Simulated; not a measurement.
# Pd(100) slab, 5 layers: relaxing the cell for a phonon run

Task: relax Pd(100) slab, 5 layers tightly.

Program: an electronic-structure code. Level of theory: DFT PBEsol, scalar-relativistic, plane waves, PAW; PAW set soft_1. Results are calculated unless marked as measured.

## Step 1: The structure

The cell holds 5 atoms: 5 Pd. Its edges and angles: a = 2.751 Å, b = 2.751 Å, c = 20.780 Å, α = 90.0°, β = 90.0°, γ = 90.0°. It derives from Pd. Vacuum lies along c.

## Step 2: A coarse first look

A quick single point on a coarse mesh tells whether the cell has a gap and how far it is from rest, which sets the k mesh and smearing that follow.

The program solves this slab on a cell height of its own, 39.4 Å, in place of the one typed.

Contents of input.yaml:

```yaml
crystal:
  lattice:
    - [1.945, 1.945, 0.0]
    - [-1.945, 1.945, 0.0]
    - [0.0, 0.0, 20.78]
  atoms:
    - { symbol: Pd, position: [0.0, 0.0, 0.312801] }
    - { symbol: Pd, position: [0.5, 0.5, 0.4064] }
    - { symbol: Pd, position: [0.0, 0.0, 0.5] }
    - { symbol: Pd, position: [0.5, 0.5, 0.5936] }
    - { symbol: Pd, position: [0.0, 0.0, 0.687199] }
  periodic: [true, true, false]
kpoints:
  mp_grid: { grid: [6, 6, 1] }
hamiltonian:
  xc: pbesol
  pseudopotentials: { kind: paw, paw: { folder: soft_1 }, xc_functional: pbe }
scf:
  occupations: { method: gaussian, width: 0.1 }
output:
  forces: true
  stress: true
  eigenvalues: true
```

On the command line:

```sh
> dft run input.yaml --threads 4 --pin off --max-ram 16384MiB --backend cpu --events-out ev --progress --plain --runs-dir out
```

Numbers of over 12 decimals in the logs are rounded to 6 here.

Log:

```text
[...]
k-point 1: bands = [... 41 lower, -6.1228, -5.9089, -5.7443, -5.4957, -5.4255, -5.1457, -5.0144, -4.2888, ... 5 higher]
  k-point 2: bands = [... 41 lower, -5.7433, -5.7002, -5.4517, -5.3762, -5.2710, -5.1424, -4.8501, -2.7418, ... 5 higher]
  k-point 9: bands = [... 41 lower, -4.8122, -4.8110, -4.4708, -4.4708, -1.0538, -1.0538, 0.8662, 0.8662, ... 5 higher]
  ° read free of the cell's end (the report's vacuum.weakly_bound_levels)
[key lines of the parts left out:]
SCF converged after 14 iterations
Free energy (F): -34531.688567 eV
Fermi energy:    -5.171634 eV
P = ½ c Tr σ = -7.6828 N/m
```

Run time: 3.8 s. Hardware: 4 threads of Arm Neoverse V2, shared host; peak memory 0.67 GiB; 13 s of CPU time.

This step gave:

| Property | Result |
| --- | --- |
| gap on the k-mesh | 0 eV |
| area per atom | 1.513 Å² |

The coarse mesh shows no gap.

## Step 3: Relaxation

Harmonic phonons are second derivatives at a point where the forces vanish, and they are wanted at zero stress, so atoms and cell are relaxed first.

The program solves this slab on a cell height of its own, 39.4 Å, in place of the one typed.

Changes to input.yaml since step 2:

```diff
@@ -13,3 +13,3 @@
 kpoints:
-  mp_grid: { grid: [6, 6, 1] }
+  mp_grid: { grid: [14, 14, 1] }
 hamiltonian:
@@ -23 +23,10 @@
   eigenvalues: true
+  write_density: true
+  write_potential: true
+  elf: true
+  volumetric_format: npy
+relax:
+  adjacent_minimum: "off"
+  f_tol: 0.005
+  max_steps: 80
+  cell: { stress_2d_tol: 0.02 }
```

Log:

```text
[...]
Crystal: 5 atoms, lattice volume = 297.800 Å³
Basis set: ecut = 420 eV, 5943 PW (Γ), exchange–correlation on 40×40×540 points (8 copies of the dense FFT grid, shifted against one another)
Bands: 54, of which v1, the nominal top of the filled ones, is band 45 counted from 1 (44 counted from 0)
Symmetry: 16 space group operations
[...]
k-points: 36 of 196
[...]
SCF iter   1: F=—  HF=-34537.524447 eV  |F-HF|=—  |Δ(HF+E_count)|=         —  Δρ=8.85e-2  dr2=3.24e1  ethr=3.10e-3  ⟨swp⟩=19.2  Hψ=14622  notcnv=0  defer=16
[...]
SCF iter  15: F=-34531.686374 eV  HF=-34531.686374 eV  |F-HF|=1.35e-9  |Δ(HF+E_count)|=   1.53e-9  Δρ=1.60e-7  dr2=1.46e-10  ethr=3.32e-12  ⟨swp⟩=11.5  Hψ=15385  notcnv=0
SCF 1 converged in 15 iterations: F = -34531.686374 eV  dr2 = 1.46e-10
[...]
relax step   1: F+E_penalty+E_count = -34531.68637351 eV  Δ(F+E_penalty+E_count) = +0.000e0 eV  max|allowed force component| = 2.802e-1 eV/Å  Δτ_max = 0.0000 Å  P = -7.807 N/m  Ω = 297.800 Å³  fix = [c, alpha, beta]  reactions: c +0.000 N/m  (15 SCF iters, dr2 threshold 1.00e-7 eV, accepted)
Crystal: 5 atoms, lattice volume = 282.669 Å³
Basis set: ecut = 420 eV, 5559 PW (Γ), exchange–correlation on 40×40×540 points (8 copies of the dense FFT grid, shifted against one another)
[...]
iter 1 solved again at ethr=9.89e-5 eV; its pass at ethr=3.10e-3 eV (dr2=8.90e-2 eV) is discarded
[...]
SCF iter  11: F=-34531.740835 eV  HF=-34531.740835 eV  |F-HF|=2.39e-9  |Δ(HF+E_count)|=   1.06e-9  Δρ=9.43e-7  dr2=5.00e-9  ethr=2.13e-11  ⟨swp⟩=11.8  Hψ=16307  notcnv=0
SCF 2 converged in 11 iterations: F = -34531.740835 eV  dr2 = 5.00e-9
[...]
relax step   2: F+E_penalty+E_count = -34531.74083474 eV  Δ(F+E_penalty+E_count) = -5.446e-2 eV  max|allowed force component| = 3.692e-1 eV/Å  Δτ_max = 0.0347 Å  P = +3.951 N/m  Ω = 282.669 Å³  energy of the carried Pulay correction = +9.412e-4 eV  fix = [c, alpha, beta]  reactions: c +0.000 N/m  (11 SCF iters, dr2 threshold 5.00e-7 eV, accepted)
Crystal: 5 atoms, lattice volume = 285.079 Å³
Basis set: ecut = 420 eV, 5655 PW (Γ), exchange–correlation on 40×40×540 points (8 copies of the dense FFT grid, shifted against one another)
[...]
SCF iter  10: F=-34531.773281 eV  HF=-34531.773281 eV  |F-HF|=8.44e-8  |Δ(HF+E_count)|=   1.56e-8  Δρ=4.92e-6  dr2=1.20e-7  ethr=4.75e-10  ⟨swp⟩=15.2  Hψ=19727  notcnv=0
SCF 3 converged in 10 iterations: F = -34531.773281 eV  dr2 = 1.20e-7
relax step   3: F+E_penalty+E_count = -34531.77328098 eV  Δ(F+E_penalty+E_count) = -3.245e-2 eV  max|allowed force component| = 6.422e-2 eV/Å  Δτ_max = 0.0640 Å  P = -0.587 N/m  Ω = 285.079 Å³  energy of the carried Pulay correction = +7.880e-4 eV  fix = [c, alpha, beta]  reactions: c +0.000 N/m  (10 SCF iters, dr2 threshold 5.00e-7 eV, accepted)
[...]
relax step   4: F+E_penalty+E_count = -34531.77884993 eV  Δ(F+E_penalty+E_count) = -5.569e-3 eV  max|allowed force component| = 1.954e-2 eV/Å  Δτ_max = 0.0436 Å  P = -0.066 N/m  Ω = 282.241 Å³  energy of the carried Pulay correction = +9.685e-4 eV  fix = [c, alpha, beta]  reactions: c +0.000 N/m  (11 SCF iters, dr2 threshold 2.72e-7 eV, accepted)
[...]
relax step   5: F+E_penalty+E_count = -34531.77940684 eV  Δ(F+E_penalty+E_count) = -5.569e-4 eV  max|allowed force component| = 2.789e-3 eV/Å  Δτ_max = 0.0166 Å  P = -0.017 N/m  Ω = 281.381 Å³  energy of the carried Pulay correction = +1.024e-3 eV  fix = [c, alpha, beta]  reactions: c +0.000 N/m  (11 SCF iters, dr2 threshold 2.39e-8 eV, accepted)
Basis set: ecut = 420 eV, 5479 PW (Γ), exchange–correlation on 36×36×540 points (8 copies of the dense FFT grid, shifted against one another)
[...]
SCF iter  10: F=-34531.777910 eV  HF=-34531.777910 eV  |F-HF|=0.00e0  |Δ(HF+E_count)|=  3.35e-10  Δρ=1.74e-8  dr2=1.17e-12  ethr=1.00e-12  ⟨swp⟩=8.5  Hψ=10017  notcnv=0
SCF 6 converged in 10 iterations: F = -34531.777910 eV  dr2 = 1.17e-12
relax step   6: F+E_penalty+E_count = -34531.77790954 eV  Δ(F+E_penalty+E_count) = +1.497e-3 eV  max|allowed force component| = 3.164e-3 eV/Å  Δτ_max = 0.0000 Å  P = +0.020 N/m  Ω = 281.381 Å³  fix = [c, alpha, beta]  reactions: c +0.000 N/m  stress off target by 2.00e-2 N/m on what of the cell is left free  SCF on the basis re-selected at this cell (its energy is not comparable with the rows above)  (10 SCF iters)
basis re-selected at this cell: Δ(F+E_penalty+E_count) = +1.497e-3 eV, ΔP = +0.037 N/m vs the last step (what re-selecting the basis moved, of the pressure what is left beyond the Pulay correction that the steps carried, after the strain that the cell walked since its last selection, with what the two solves' SCF thresholds leave and, on support functions, any second-order correction that the steps lacked; it is no measure of the basis error at this ecutwfc). The dense FFT grid was sized anew with the basis: this SCF ran on 18×18×270 points, the steps before it on 20×20×270, so part of this shift can come from that change (see relax.cell in the input reference). [rest of the remark cut]
WARN: The input density's exchange-correlation potential varies sharply where the density is thin. Do not read a vacuum level from v_tot or v_xc, or from such a field of the output density. On a cell that repeats whose density bears no net charge and no dipole along the vacuum's axis use v_es (v_loc + v_h of the components); under efield.dipole_correction with no amplitude use v_es + v_field, which holds any external [...]
SCF converged after 10 iterations
Free energy (F): -34531.777910 eV
[...]
Internal energy: -34531.714275 eV  (E = F + TS)
E sigma→0 (E₀):  -34531.746092 eV
Entropy (-TS):   -0.063635 eV (-12.727 meV/atom)
Fermi energy:    -5.265492 eV
[...]
--- Forces (eV/Å), atoms counted from 1 ---
  atom   1  Pd     0.00000000     0.00000000    -0.00316423
  atom   2  Pd     0.00000000     0.00000000     0.00085866
  atom   3  Pd    -0.00000000     0.00000000     0.00000000
  atom   4  Pd     0.00000000    -0.00000000    -0.00085866
  atom   5  Pd     0.00000000     0.00000000     0.00316423
  max |Σ_I F_I| component: 1.14e-28 eV/Å
--- 2D stress c σ (N/m, compression-positive) ---
        0.019998      -0.000000       0.000000
        0.000000       0.019998       0.000000
        0.000000       0.000000       0.000000
  P = ½ c Tr σ = 0.0200 N/m
--- Band table (eV; the first three rows and the last of 36) ---
  k-point 0: bands = [... 41 lower, -5.8983, -5.5971, -5.5488, -5.5488, -5.2616, -5.1978, -5.0857, -5.0857, ... 5 higher]
  k-point 1: bands = [... 41 lower, -5.8263, -5.7975, -5.7476, -5.3991, -5.3606, -5.2664, -5.2114, -5.0613, ... 5 higher]
  k-point 2: bands = [... 41 lower, -6.0956, -5.9563, -5.9122, -5.5095, -5.4960, -5.2540, -5.0779, -4.6999, ... 5 higher]
  k-point 35: bands = [... 41 lower, -4.7065, -4.7059, -4.3960, -4.3960, -0.8112, -0.8112, 1.0321, 1.0321, ... 5 higher]
  ° read free of the cell's end (the report's vacuum.weakly_bound_levels)
--- Relaxed structure (5 steps of the walk, 5 accepted, 1 SCFs on fresh bases) ---
  F+E_penalty+E_count = -34531.77790954 eV   max|allowed force component| = 3.164e-3 eV/Å   (the final SCF, on the basis selected at the relaxed cell)
  cell:  # Å, volume = 281.3811 Å³
    - [1.890624, 1.890624, 0.0]
    - [-1.890624, 1.890624, 0.0]
    - [0.0, 0.0, 39.35998088]
  atoms:
    - { symbol: Pd, position: [0, 0, 0.162868] }
    - { symbol: Pd, position: [0.500000, 0.500000, 0.213012] }
    - { symbol: Pd, position: [0, 0, 0.263974] }
    - { symbol: Pd, position: [0.500000, 0.500000, 0.314936] }
    - { symbol: Pd, position: [0, 0, 0.365080] }
```

Wall time 75 s (4 threads); peak memory 0.86 GiB.

Relaxation path:

```csv
step,energy less that of the first step (eV),largest force component (eV/Å),volume (Å³)
1,0.0000,0.2802,297.80
2,-0.0545,0.3692,282.67
3,-0.0869,0.0642,285.08
4,-0.0925,0.0195,282.24
5,-0.0930,0.0028,281.38
6*,-0.0915,0.0032,281.38
```

Relaxation steps marked * repeat the geometry before them on a plane-wave basis chosen anew for their cell, so energy and pressure can jump there.

The run keeps the 16 symmetry operations that it works with, so distortions that break them were not tested.

| cell as run | before | after | change |
| --- | --- | --- | --- |
| a (Å) | 2.751 | 2.674 | -2.8 % |
| b (Å) | 2.751 | 2.674 | -2.8 % |

The atoms that moved most (Å, along periodic axes as changes of fractional coordinates times the final cell, across vacuum about the mean position):

```csv
atom,dx,dy,dz,length
Pd5,0.000,0.000,0.090,0.090
Pd1,0.000,0.000,-0.090,0.090
Pd4,0.000,0.000,0.061,0.061
Pd2,0.000,0.000,-0.061,0.061
```

Final coordinates:

```xyz
5
Lattice="1.8906 1.8906 0.0000 -1.8906 1.8906 0.0000 0.0000 0.0000 39.3600" Properties=species:S:1:pos:R:3
Pd    0.0000    0.0000    6.4105
Pd    0.0000    1.8906    8.3841
Pd    0.0000    0.0000   10.3900
Pd    0.0000    1.8906   12.3959
Pd    0.0000    0.0000   14.3695
```

Numbers from this step:

```
area per atom : 1.43 Å²
```

ELF in the ac plane at fractional y = 0.000, with atoms of Pd within 0.2 Å of it. It is the smooth field of the valence electrons, not physical close to the nuclei.

Ten even steps from '0' (0.00) to '9' (0.38), each cell a mean:
```
00000000000000
00000000000000
00000000000000
00000000000000
00000000000000
00000000000000
00000000000000
00000000000000
00000000000000
00000000000000
00000000000000
00000000000000
00000000000000
00000000000000
66665444445666
77888655568887
44445555555444
88998655568998
55555555555555
77776555556777
77777544457777
00000000000000
00000000000000
00000000000000
```
Columns run along a (2.7 Å), rows up along c (39.4 Å). Atoms in or near the plane, at fractional coordinates: Pd at (0.00, 0.16), Pd at (0.00, 0.26), Pd at (0.00, 0.37).

Valence density in the ac plane at fractional y = 0.000, with atoms of Pd within 0.2 Å of it. It is the smooth field of the valence electrons, not physical close to the nuclei.

Ten steps, logarithmic in the rise over the least value, from '0' (0.00 × 1e0 e/Å³) to '9' (9.89 × 1e0 e/Å³), each cell a mean:
```
00000000000000
00000000000000
00000000000000
00000000000000
00000000000000
00000000000000
00000000000000
00000000000000
00000000000000
00000000000000
00000000000000
00000000000000
00000000000000
00000000000000
76643211123466
99875332335789
22222222222222
99875432345789
44332222222334
88764322234678
88764322234678
00000000000000
00000000000000
00000000000000
```
Columns run along a (2.7 Å), rows up along c (39.4 Å). Atoms in or near the plane, at fractional coordinates: Pd at (0.00, 0.16), Pd at (0.00, 0.26), Pd at (0.00, 0.37).

Electrostatic potential energy in the ac plane at fractional y = 0.000, with atoms of Pd within 0.2 Å of it. With pseudopotentials it is smooth inside the atoms' cores, unlike the true potential.

Values in eV, 24 rows by 14 columns, each cell a mean:
```
  0   0   0   0   0   0   0   0   0   0   0   0   0   0
  0   0   0   0   0   0   0   0   0   0   0   0   0   0
  0   0   0   0   0   0   0   0   0   0   0   0   0   0
  0   0   0   0   0   0   0   0   0   0   0   0   0   0
  0   0   0   0   0   0   0   0   0   0   0   0   0   0
  0   0   0   0   0   0   0   0   0   0   0   0   0   0
  0   0   0   0   0   0   0   0   0   0   0   0   0   0
  0   0   0   0   0   0   0   0   0   0   0   0   0   0
  0   0   0   0   0   0   0   0   0   0   0   0   0   0
  0   0   0   0   0   0   0   0   0   0   0   0   0   0
  0   0   0   0   0   0   0   0   0   0   0   0   0   0
  0   0   0   0   0   0   0   0   0   0   0   0   0   0
  0   0   0   0   0   0   0   0   0   0   0   0   0   0
  0   0   0   0   0   0   0   0   0   0   0   0   0   0
-19 -19 -17 -13  -8  -4  -2  -2  -2  -4  -8 -13 -17 -19
-37 -36 -34 -30 -20 -10  -5  -4  -5 -10 -20 -30 -34 -36
 -3  -3  -3  -3  -4  -4  -5  -5  -5  -4  -4  -3  -3  -3
-46 -46 -43 -38 -24 -11  -6  -5  -6 -11 -24 -38 -43 -46
 -9  -8  -7  -6  -5  -4  -4  -4  -4  -4  -5  -6  -7  -8
-27 -26 -24 -20 -13  -7  -5  -4  -5  -7 -13 -20 -24 -26
-30 -29 -27 -23 -15  -7  -4  -3  -4  -7 -15 -23 -27 -29
  0   0   0   0   0   0   0   0   0   0   0   0   0   0
  0   0   0   0   0   0   0   0   0   0   0   0   0   0
  0   0   0   0   0   0   0   0   0   0   0   0   0   0
```
Columns run along a (2.7 Å; values clipped at the 3rd and 97th percentile), rows up along c (39.4 Å). Atoms in or near the plane, at fractional coordinates: Pd at (0.00, 0.16), Pd at (0.00, 0.26), Pd at (0.00, 0.37).

[end of part 1 of 2]

[Logs are printed without paths, hosts, clocks, repeated set-up lines and the standing remarks that a program may print on its own settings, such as how far it seeks lower states.]

[Hosts, paths, dates, database ids (printed as entryN), source tags and the programs' standing remarks are cut or masked in the printed files.]
